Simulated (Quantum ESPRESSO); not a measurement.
# 1T-BiTeBr, 1 layer: a series in biaxial strain, part 6 of 7

Wanted: a table for 1T-BiTeBr, 1 layer against biaxial strain, and what can be fitted to it.

Quantum ESPRESSO 7.5; plane-wave DFT, PBE, GBRV ultrasoft pseudopotentials.

So far. Step 6 (Band structure, -4 %): Along this path the valence top lies between K and Γ and the conduction bottom at Γ. Step 7 (Relaxing the ions, -3 %): The relaxation lowers the energy by 8 meV an atom.

### Step 9. Relaxing the ions, 3 %

Contents of m7.relax.in:

```
&control
  prefix = 'm7.relax'
  outdir = './out'
  pseudo_dir = './pseudo'
  nstep = 40
  forc_conv_thr = 0.0003
  calculation = 'relax'
  tstress = .true.
/
&system
  ibrav = 0
  nat = 3
  ntyp = 3
  ecutwfc = 50
  ecutrho = 250
  occupations = 'smearing'
  smearing = 'fd'
  degauss = 0.002
/
&electrons
  conv_thr = 1e-09
  mixing_beta = 0.4
  electron_maxstep = 120
  mixing_mode = 'plain'
/
&ions
/
ATOMIC_SPECIES
  Br  79.9040  br_pbe_v1.4.uspp.F.UPF
  Bi  208.9804  bi_pbe_v1.uspp.F.UPF
  Te  127.6000  te_pbe_v1.uspp.F.UPF
CELL_PARAMETERS angstrom
  4.47378739730000 0.00000000000000 0.00000000000000
  -2.23689369865000 3.87441353723000 0.00000000000000
  0.00000000000000 0.00000000000000 18.11082310000000
ATOMIC_POSITIONS crystal
  Br  0.666666666700 0.333333333300 0.399134818900
  Bi  0.000000000000 0.000000000000 0.499599541000
  Te  0.333333333300 0.666666666700 0.596225239300
K_POINTS automatic
  12 12 1 0 0 0
```

The run is started by

```bash
$ OMP_NUM_THREADS=1 mpirun -n 4 pw.x -nk 4 -in m7.relax.in > m7.relax.out
```

The log of the run:

```text
[banner, memory and clock lines left out]
Program PWSCF v.7.5 starts
[...]
Message from routine setup:
[...]
number of electrons       =        28.00
     number of Kohn-Sham states=           18
     kinetic-energy cutoff     =      50.0000  Ry
     charge density cutoff     =     250.0000  Ry
[...]
number of k points=    19  Fermi-Dirac smearing, width (Ry)=  0.0020
[...]
Dense  grid:   141425 G-vectors     FFT dimensions: (  45,  45, 180)
[...]
negative rho (up, down):  4.589E-02 0.000E+00
     Starting wfcs are   17 randomized atomic wfcs +    1 random wfcs
[...]
negative rho (up, down):  4.355E-02 0.000E+00
[...]
estimated scf accuracy    <       0.35645773 Ry
[...]
negative rho (up, down):  4.384E-02 0.000E+00
[...]
estimated scf accuracy    <       0.38982165 Ry
[...]
negative rho (up, down):  4.379E-02 0.000E+00
[...]
estimated scf accuracy    <       0.13924499 Ry
[...]
negative rho (up, down):  4.379E-02 0.000E+00
[...]
estimated scf accuracy    <       0.00638612 Ry
[...]
negative rho (up, down):  4.399E-02 0.000E+00
[...]
estimated scf accuracy    <       0.00070031 Ry
[...]
negative rho (up, down):  4.399E-02 0.000E+00
[...]
estimated scf accuracy    <       0.00025164 Ry
[...]
negative rho (up, down):  4.401E-02 0.000E+00
[...]
estimated scf accuracy    <       0.00003752 Ry
[...]
negative rho (up, down):  4.401E-02 0.000E+00
[...]
estimated scf accuracy    <       0.00001541 Ry
[...]
negative rho (up, down):  4.401E-02 0.000E+00
[...]
estimated scf accuracy    <       0.00000151 Ry
[...]
negative rho (up, down):  4.401E-02 0.000E+00
[...]
estimated scf accuracy    <       0.00000030 Ry
[...]
negative rho (up, down):  4.401E-02 0.000E+00
[...]
estimated scf accuracy    <       0.00000003 Ry
[...]
negative rho (up, down):  4.401E-02 0.000E+00
[...]
estimated scf accuracy    <       0.00000002 Ry
[...]
negative rho (up, down):  4.401E-02 0.000E+00
[...]
the Fermi energy is    -1.7807 ev
!    total energy              =    -258.72644467 Ry
     estimated scf accuracy    <          2.9E-10 Ry
     smearing contrib. (-TS)   =      -0.00000000 Ry
     internal energy E=F+TS    =    -258.72644467 Ry
[...]
one-electron contribution =    -570.32797191 Ry
     hartree contribution      =     290.79867175 Ry
     xc contribution           =    -105.03723998 Ry
     ewald contribution        =     125.84009547 Ry
     convergence has been achieved in  13 iterations
     negative rho (up, down):  4.401E-02 0.000E+00
[...]
Total force =     0.017683     Total SCF correction =     0.000049
[...]
negative rho (up, down):  4.401E-02 0.000E+00
[...]
negative rho (up, down):  4.411E-02 0.000E+00
[...]
negative rho (up, down):  4.410E-02 0.000E+00
[...]
estimated scf accuracy    <       0.00000903 Ry
[...]
negative rho (up, down):  4.410E-02 0.000E+00
[...]
estimated scf accuracy    <       0.00002872 Ry
[...]
negative rho (up, down):  4.410E-02 0.000E+00
[...]
estimated scf accuracy    <       0.00000062 Ry
[...]
negative rho (up, down):  4.410E-02 0.000E+00
[...]
estimated scf accuracy    <       0.00000010 Ry
[...]
negative rho (up, down):  4.409E-02 0.000E+00
[...]
estimated scf accuracy    <          9.0E-09 Ry
[...]
negative rho (up, down):  4.409E-02 0.000E+00
[...]
estimated scf accuracy    <          1.2E-09 Ry
[...]
negative rho (up, down):  4.409E-02 0.000E+00
[...]
the Fermi energy is    -1.7926 ev
!    total energy              =    -258.72673588 Ry
     estimated scf accuracy    <          9.3E-11 Ry
     smearing contrib. (-TS)   =      -0.00000000 Ry
     internal energy E=F+TS    =    -258.72673588 Ry
[...]
one-electron contribution =    -571.15103747 Ry
     hartree contribution      =     291.20991834 Ry
     xc contribution           =    -105.04159651 Ry
     ewald contribution        =     126.25597976 Ry
     convergence has been achieved in   7 iterations
     negative rho (up, down):  4.409E-02 0.000E+00
[...]
Total force =     0.015304     Total SCF correction =     0.000018
[...]
negative rho (up, down):  4.409E-02 0.000E+00
[...]
WARNING: bfgs curvature condition failed, Theta= 0.928
[...]
negative rho (up, down):  4.415E-02 0.000E+00
[...]
negative rho (up, down):  4.415E-02 0.000E+00
[...]
estimated scf accuracy    <       0.00000976 Ry
[...]
negative rho (up, down):  4.415E-02 0.000E+00
[...]
estimated scf accuracy    <       0.00002705 Ry
[...]
negative rho (up, down):  4.414E-02 0.000E+00
[...]
estimated scf accuracy    <       0.00000090 Ry
[...]
negative rho (up, down):  4.414E-02 0.000E+00
[...]
estimated scf accuracy    <       0.00000014 Ry
[...]
negative rho (up, down):  4.414E-02 0.000E+00
[...]
estimated scf accuracy    <       0.00000001 Ry
[...]
negative rho (up, down):  4.414E-02 0.000E+00
[...]
estimated scf accuracy    <          1.6E-09 Ry
[...]
negative rho (up, down):  4.414E-02 0.000E+00
[...]
estimated scf accuracy    <          1.3E-10 Ry
[...]
negative rho (up, down):  4.414E-02 0.000E+00
[...]
the Fermi energy is    -1.8044 ev
!    total energy              =    -258.72701412 Ry
     estimated scf accuracy    <          1.7E-11 Ry
     smearing contrib. (-TS)   =      -0.00000000 Ry
     internal energy E=F+TS    =    -258.72701412 Ry
[...]
one-electron contribution =    -572.10559605 Ry
     hartree contribution      =     291.68728042 Ry
     xc contribution           =    -105.04648212 Ry
     ewald contribution        =     126.73778362 Ry
     convergence has been achieved in   8 iterations
     negative rho (up, down):  4.414E-02 0.000E+00
[...]
Total force =     0.012892     Total SCF correction =     0.000009
[...]
negative rho (up, down):  4.414E-02 0.000E+00
[...]
negative rho (up, down):  4.417E-02 0.000E+00
[...]
negative rho (up, down):  4.417E-02 0.000E+00
[...]
estimated scf accuracy    <       0.00001927 Ry
[...]
negative rho (up, down):  4.417E-02 0.000E+00
[...]
estimated scf accuracy    <       0.00004264 Ry
[...]
negative rho (up, down):  4.416E-02 0.000E+00
[...]
estimated scf accuracy    <       0.00000260 Ry
[...]
negative rho (up, down):  4.416E-02 0.000E+00
[...]
estimated scf accuracy    <       0.00000032 Ry
[...]
negative rho (up, down):  4.416E-02 0.000E+00
[...]
estimated scf accuracy    <       0.00000800 Ry
[...]
negative rho (up, down):  4.417E-02 0.000E+00
[...]
estimated scf accuracy    <       0.00000066 Ry
[...]
negative rho (up, down):  4.417E-02 0.000E+00
[...]
estimated scf accuracy    <       0.00000006 Ry
[...]
negative rho (up, down):  4.417E-02 0.000E+00
[...]
estimated scf accuracy    <          9.3E-09 Ry
[...]
negative rho (up, down):  4.417E-02 0.000E+00
[...]
estimated scf accuracy    <          6.9E-10 Ry
[...]
negative rho (up, down):  4.417E-02 0.000E+00
[...]
estimated scf accuracy    <          1.5E-10 Ry
[...]
negative rho (up, down):  4.417E-02 0.000E+00
[...]
the Fermi energy is    -1.8397 ev
!    total energy              =    -258.72768603 Ry
     estimated scf accuracy    <          9.0E-12 Ry
     smearing contrib. (-TS)   =      -0.00000000 Ry
     internal energy E=F+TS    =    -258.72768603 Ry
[...]
one-electron contribution =    -576.02556966 Ry
     hartree contribution      =     293.65026803 Ry
     xc contribution           =    -105.06552633 Ry
     ewald contribution        =     128.71314193 Ry
     convergence has been achieved in   9 iterations
     negative rho (up, down):  4.417E-02 0.000E+00
[...]
Total force =     0.006411     Total SCF correction =     0.000004
[...]
negative rho (up, down):  4.417E-02 0.000E+00
[...]
negative rho (up, down):  4.419E-02 0.000E+00
[...]
negative rho (up, down):  4.420E-02 0.000E+00
[...]
estimated scf accuracy    <       0.00002846 Ry
[...]
negative rho (up, down):  4.420E-02 0.000E+00
[...]
estimated scf accuracy    <       0.00001998 Ry
[...]
negative rho (up, down):  4.420E-02 0.000E+00
[...]
estimated scf accuracy    <       0.00001045 Ry
[...]
negative rho (up, down):  4.420E-02 0.000E+00
[...]
estimated scf accuracy    <       0.00000088 Ry
[...]
negative rho (up, down):  4.420E-02 0.000E+00
[...]
estimated scf accuracy    <       0.00000005 Ry
[...]
negative rho (up, down):  4.420E-02 0.000E+00
[...]
estimated scf accuracy    <          6.9E-09 Ry
[...]
negative rho (up, down):  4.420E-02 0.000E+00
[...]
estimated scf accuracy    <          4.6E-10 Ry
[...]
negative rho (up, down):  4.420E-02 0.000E+00
[...]
estimated scf accuracy    <          4.6E-11 Ry
[...]
negative rho (up, down):  4.420E-02 0.000E+00
[...]
the Fermi energy is    -1.8523 ev
!    total energy              =    -258.72781790 Ry
     estimated scf accuracy    <          6.1E-12 Ry
     smearing contrib. (-TS)   =      -0.00000000 Ry
     internal energy E=F+TS    =    -258.72781790 Ry
[...]
one-electron contribution =    -578.38061707 Ry
     hartree contribution      =     294.83149453 Ry
     xc contribution           =    -105.07626996 Ry
     ewald contribution        =     129.89757460 Ry
     convergence has been achieved in   9 iterations
     negative rho (up, down):  4.420E-02 0.000E+00
[...]
Total force =     0.005747     Total SCF correction =     0.000003
[...]
negative rho (up, down):  4.420E-02 0.000E+00
[...]
negative rho (up, down):  4.419E-02 0.000E+00
[...]
negative rho (up, down):  4.420E-02 0.000E+00
[...]
estimated scf accuracy    <       0.00000339 Ry
[...]
negative rho (up, down):  4.420E-02 0.000E+00
[...]
estimated scf accuracy    <       0.00000730 Ry
[...]
negative rho (up, down):  4.420E-02 0.000E+00
[...]
estimated scf accuracy    <       0.00000046 Ry
[...]
negative rho (up, down):  4.421E-02 0.000E+00
[...]
estimated scf accuracy    <       0.00000004 Ry
[...]
negative rho (up, down):  4.421E-02 0.000E+00
[...]
estimated scf accuracy    <          2.9E-09 Ry
[...]
negative rho (up, down):  4.421E-02 0.000E+00
[...]
estimated scf accuracy    <          3.6E-10 Ry
[...]
negative rho (up, down):  4.421E-02 0.000E+00
[...]
estimated scf accuracy    <          4.4E-11 Ry
[...]
negative rho (up, down):  4.421E-02 0.000E+00
[...]
the Fermi energy is    -1.8492 ev
!    total energy              =    -258.72784974 Ry
     estimated scf accuracy    <          1.0E-11 Ry
     smearing contrib. (-TS)   =      -0.00000000 Ry
     internal energy E=F+TS    =    -258.72784974 Ry
[...]
one-electron contribution =    -578.89992455 Ry
     hartree contribution      =     295.09338946 Ry
     xc contribution           =    -105.07808086 Ry
     ewald contribution        =     130.15676622 Ry
     convergence has been achieved in   8 iterations
     negative rho (up, down):  4.421E-02 0.000E+00
[...]
Total force =     0.004681     Total SCF correction =     0.000006
[...]
negative rho (up, down):  4.421E-02 0.000E+00
[...]
negative rho (up, down):  4.405E-02 0.000E+00
[...]
negative rho (up, down):  4.408E-02 0.000E+00
[...]
estimated scf accuracy    <       0.00001220 Ry
[...]
negative rho (up, down):  4.408E-02 0.000E+00
[...]
estimated scf accuracy    <       0.00004157 Ry
[...]
negative rho (up, down):  4.409E-02 0.000E+00
[...]
estimated scf accuracy    <       0.00000039 Ry
[...]
negative rho (up, down):  4.410E-02 0.000E+00
[...]
estimated scf accuracy    <       0.00000006 Ry
[...]
negative rho (up, down):  4.410E-02 0.000E+00
[...]
estimated scf accuracy    <          4.3E-09 Ry
[...]
negative rho (up, down):  4.410E-02 0.000E+00
[...]
estimated scf accuracy    <          4.5E-10 Ry
[...]
negative rho (up, down):  4.410E-02 0.000E+00
[...]
estimated scf accuracy    <          4.0E-11 Ry
[...]
negative rho (up, down):  4.410E-02 0.000E+00
[...]
the Fermi energy is    -1.8394 ev
!    total energy              =    -258.72788690 Ry
     estimated scf accuracy    <          5.6E-12 Ry
     smearing contrib. (-TS)   =      -0.00000000 Ry
     internal energy E=F+TS    =    -258.72788690 Ry
[...]
one-electron contribution =    -579.34727748 Ry
     hartree contribution      =     295.32078092 Ry
     xc contribution           =    -105.07895596 Ry
     ewald contribution        =     130.37756562 Ry
     convergence has been achieved in   8 iterations
     negative rho (up, down):  4.410E-02 0.000E+00
[...]
Total force =     0.002109     Total SCF correction =     0.000005
[...]
negative rho (up, down):  4.410E-02 0.000E+00
[...]
negative rho (up, down):  4.390E-02 0.000E+00
[...]
negative rho (up, down):  4.391E-02 0.000E+00
[...]
estimated scf accuracy    <       0.00000643 Ry
[...]
negative rho (up, down):  4.391E-02 0.000E+00
[...]
estimated scf accuracy    <       0.00002482 Ry
[...]
negative rho (up, down):  4.392E-02 0.000E+00
[...]
estimated scf accuracy    <       0.00000010 Ry
[...]
negative rho (up, down):  4.392E-02 0.000E+00
[...]
estimated scf accuracy    <       0.00000002 Ry
[...]
negative rho (up, down):  4.393E-02 0.000E+00
[...]
estimated scf accuracy    <          2.3E-09 Ry
[...]
negative rho (up, down):  4.393E-02 0.000E+00
[...]
estimated scf accuracy    <          2.0E-10 Ry
[...]
negative rho (up, down):  4.393E-02 0.000E+00
[...]
estimated scf accuracy    <          2.1E-11 Ry
[...]
negative rho (up, down):  4.393E-02 0.000E+00
[...]
the Fermi energy is    -1.8312 ev
!    total energy              =    -258.72789528 Ry
     estimated scf accuracy    <          1.8E-12 Ry
     smearing contrib. (-TS)   =      -0.00000000 Ry
     internal energy E=F+TS    =    -258.72789528 Ry
[...]
one-electron contribution =    -579.42575113 Ry
     hartree contribution      =     295.36220462 Ry
     xc contribution           =    -105.07850152 Ry
     ewald contribution        =     130.41415275 Ry
     convergence has been achieved in   8 iterations
     negative rho (up, down):  4.393E-02 0.000E+00
[...]
Total force =     0.000166     Total SCF correction =     0.000004
[...]
negative rho (up, down):  4.393E-02 0.000E+00
[...]
```

Elapsed: 4.6 min, on 4 MPI ranks of Arm Neoverse V1, shared host; peak memory 0.95 GiB; 18 min of CPU time.

The steps of the relaxation:

```csv
step,energy less that of the first step (eV),largest force (eV/Å)
1,0.0000,0.3648
2,-0.0040,0.3089
3,-0.0077,0.2495
4,-0.0124,0.1864
5,-0.0169,0.1321
6,-0.0187,0.1203
7,-0.0191,0.0981
8,-0.0196,0.0433
9,-0.0197,0.0035
```

The atoms that moved most (Å):

```csv
atom,dx,dy,dz,length
Br1,0.000,0.000,0.068,0.068
Te3,0.000,0.000,-0.064,0.064
```

Final coordinates:

```xyz
3
Lattice="4.4738 0.0000 0.0000 -2.2369 3.8744 0.0000 0.0000 0.0000 18.1108" Properties=species:S:1:pos:R:3
Br    2.2369    1.2915    7.2963
Bi    0.0000    0.0000    9.0447
Te    0.0000    2.5829   10.7339
```

The relaxation lowers the energy by 7 meV an atom.

Read from the output:

| Item | Value |
| --- | --- |
| free energy | -3520.1723 eV |
| Fermi energy | -1.831 eV |

### Step 10. Ground state, 3 %

Contents of m7.scf.in:

```
&control
  prefix = 'm7.scf'
  outdir = './out'
  pseudo_dir = './pseudo'
  calculation = 'scf'
  tprnfor = .true.
  tefield = .true.
  dipfield = .true.
/
&system
  ibrav = 0
  nat = 3
  ntyp = 3
  ecutwfc = 40
  ecutrho = 200
  occupations = 'smearing'
  smearing = 'fd'
  degauss = 0.002
  edir = 3
  emaxpos = 0.97
  eopreg = 0.04
  eamp = 0.0
  nbnd = 18
/
&electrons
  conv_thr = 1e-09
  mixing_beta = 0.4
  electron_maxstep = 120
  mixing_mode = 'plain'
/
ATOMIC_SPECIES
  Br  79.9040  br_pbe_v1.4.uspp.F.UPF
  Bi  208.9804  bi_pbe_v1.uspp.F.UPF
  Te  127.6000  te_pbe_v1.uspp.F.UPF
CELL_PARAMETERS angstrom
  4.47378739730000 0.00000000000000 0.00000000000000
  -2.23689369865000 3.87441353723000 0.00000000000000
  0.00000000000000 0.00000000000000 18.11082310000000
ATOMIC_POSITIONS crystal
  Br  0.666666666700 0.333333333300 0.402871429700
  Bi  0.000000000000 0.000000000000 0.499409519600
  Te  0.333333333300 0.666666666700 0.592678649900
K_POINTS automatic
  12 12 1 0 0 0
```

The run is started by

```bash
$ OMP_NUM_THREADS=1 mpirun -n 4 pw.x -nk 4 -in m7.scf.in > m7.scf.out
```

The log of the run:

```text
[banner, memory and clock lines left out]
Program PWSCF v.7.5 starts
[...]
number of electrons       =        28.00
     number of Kohn-Sham states=           18
     kinetic-energy cutoff     =      40.0000  Ry
     charge density cutoff     =     200.0000  Ry
[...]
number of k points=    74  Fermi-Dirac smearing, width (Ry)=  0.0020
[...]
Dense  grid:   100913 G-vectors     FFT dimensions: (  40,  40, 160)
[...]
negative rho (up, down):  4.748E-02 0.000E+00
[...]
Starting wfcs are   17 randomized atomic wfcs +    1 random wfcs
[...]
negative rho (up, down):  4.505E-02 0.000E+00
[...]
estimated scf accuracy    <       0.38979962 Ry
[...]
negative rho (up, down):  4.540E-02 0.000E+00
[...]
estimated scf accuracy    <       0.93667568 Ry
[...]
negative rho (up, down):  4.541E-02 0.000E+00
[...]
estimated scf accuracy    <       0.20655106 Ry
[...]
negative rho (up, down):  4.538E-02 0.000E+00
[...]
estimated scf accuracy    <       0.00774583 Ry
[...]
negative rho (up, down):  4.560E-02 0.000E+00
[...]
estimated scf accuracy    <       0.00088418 Ry
[...]
negative rho (up, down):  4.561E-02 0.000E+00
[...]
estimated scf accuracy    <       0.00035291 Ry
[...]
negative rho (up, down):  4.562E-02 0.000E+00
[...]
estimated scf accuracy    <       0.00003225 Ry
[...]
negative rho (up, down):  4.562E-02 0.000E+00
[...]
estimated scf accuracy    <       0.00001230 Ry
[...]
negative rho (up, down):  4.562E-02 0.000E+00
[...]
estimated scf accuracy    <       0.00000108 Ry
[...]
negative rho (up, down):  4.562E-02 0.000E+00
[...]
estimated scf accuracy    <       0.00000019 Ry
[...]
negative rho (up, down):  4.562E-02 0.000E+00
[...]
estimated scf accuracy    <       0.00000002 Ry
[...]
negative rho (up, down):  4.562E-02 0.000E+00
[...]
Total length         32.8555 bohr
[...]
estimated scf accuracy    <          2.8E-09 Ry
[...]
negative rho (up, down):  4.562E-02 0.000E+00
[...]
Computed dipole along edir(3) :
        Dipole                0.1286 Ry au,          0.3269 Debye
        Dipole field          0.0008 Ry au,
        Potential amp.       -0.0501 Ry
        Total length         32.8555 bohr
[...]
the Fermi energy is    -1.8590 ev
!    total energy              =    -258.72631921 Ry
     estimated scf accuracy    <          3.4E-10 Ry
     smearing contrib. (-TS)   =      -0.00000000 Ry
     internal energy E=F+TS    =    -258.72631921 Ry
[...]
one-electron contribution =    -579.40299706 Ry
     hartree contribution      =     295.34053183 Ry
     xc contribution           =    -105.07810480 Ry
     ewald contribution        =     130.41415269 Ry
     electric field correction =       0.00009814 Ry
     convergence has been achieved in  13 iterations
     negative rho (up, down):  4.562E-02 0.000E+00
[...]
Total force =     0.000925     Total SCF correction =     0.000094
[...]
```

The job ended after 83 s (4 MPI ranks; peak memory 0.84 GiB).

Read from the output:

- free energy: -3520.1509 eV
- Fermi energy: -1.859 eV
- dipole along the normal: 0.06806 e·Å
- valence top, on the run's zero: -2.562 eV
- conduction bottom, on the run's zero: -1.170 eV
- gap by band count: 1.392 eV

[end of part 6 of 7]

[Logs are printed without paths, hosts, clocks, repeated set-up lines and the standing remarks that a program may print on its own settings, such as how far it seeks lower states.]

[Hosts, paths, dates, database ids (printed as entryN), source tags and the programs' standing remarks are cut or masked in the printed files.]

[Maps of the electrostatic potential energy from the unnamed code leave out the sawtooth potential of an applied field or a dipole correction, so their vacuum need not be flat; planar profiles and work functions include it.]
